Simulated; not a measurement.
Entries from a set of simulations; values are calculated unless marked as measured.

Pt(111) / 4.25 Å vacuum / Pt(111): current against voltage. The cell holds 22 atoms: 22 Pt. Cell: a = 2.773 Å, b = 2.773 Å, c = 63.535 Å, α = 90.0°, β = 90.0°, γ = 120.0°. It derives from Pt. Regions: left lead, 11 atoms (11 Pt); right lead, 11 atoms (11 Pt). Vacuum lies along c. The calculation used plane-wave DFT, PBE, PAW files; density and current solved under bias between two reservoirs (Landauer), atoms on ideal sites (and 2 further levels or steps), with cutoff 420 eV, 8×8×1 k-mesh, Fermi-Dirac occupations, smearing width 0.1 eV, left face Pt(111), right face Pt(111), gap 4.25 A, plane to plane in one of its runs. The conductance at 0 V is 1.9e14 S/m², the current density at 0.3 V is 5.33e13 A/m² and the current density at 0.6 V is 1.07e14 A/m². The current density at 1 V is 1.77e14 A/m² and the current density at 1.5 V is 2.67e14 A/m². The current density at 2 V is 3.57e14 A/m² and the voltage drop at 2 V is 1.90 V. It took 2 runs, 27 min in all on 4 threads of AMD EPYC 9R14 (Zen 4), shared host (the runs of this entry). The junction passes 3.6e14 A/m² at 2 V and has a conductance of 1.9e14 S/m² at 0 V. With 0.16 G0 per surface cell the junction lies between tunnelling and contact. The program's warnings: xc potential rough in thin density. On every other k-point the current differs by up to 5.9 % (at 0.3 V), a sign, though no proof, that the mesh serves. Spin-orbit coupling is left out, which matters for Pt.

[Hosts, paths, dates, database ids (printed as entryN), source tags and the programs' standing remarks are cut or masked in the printed files.]
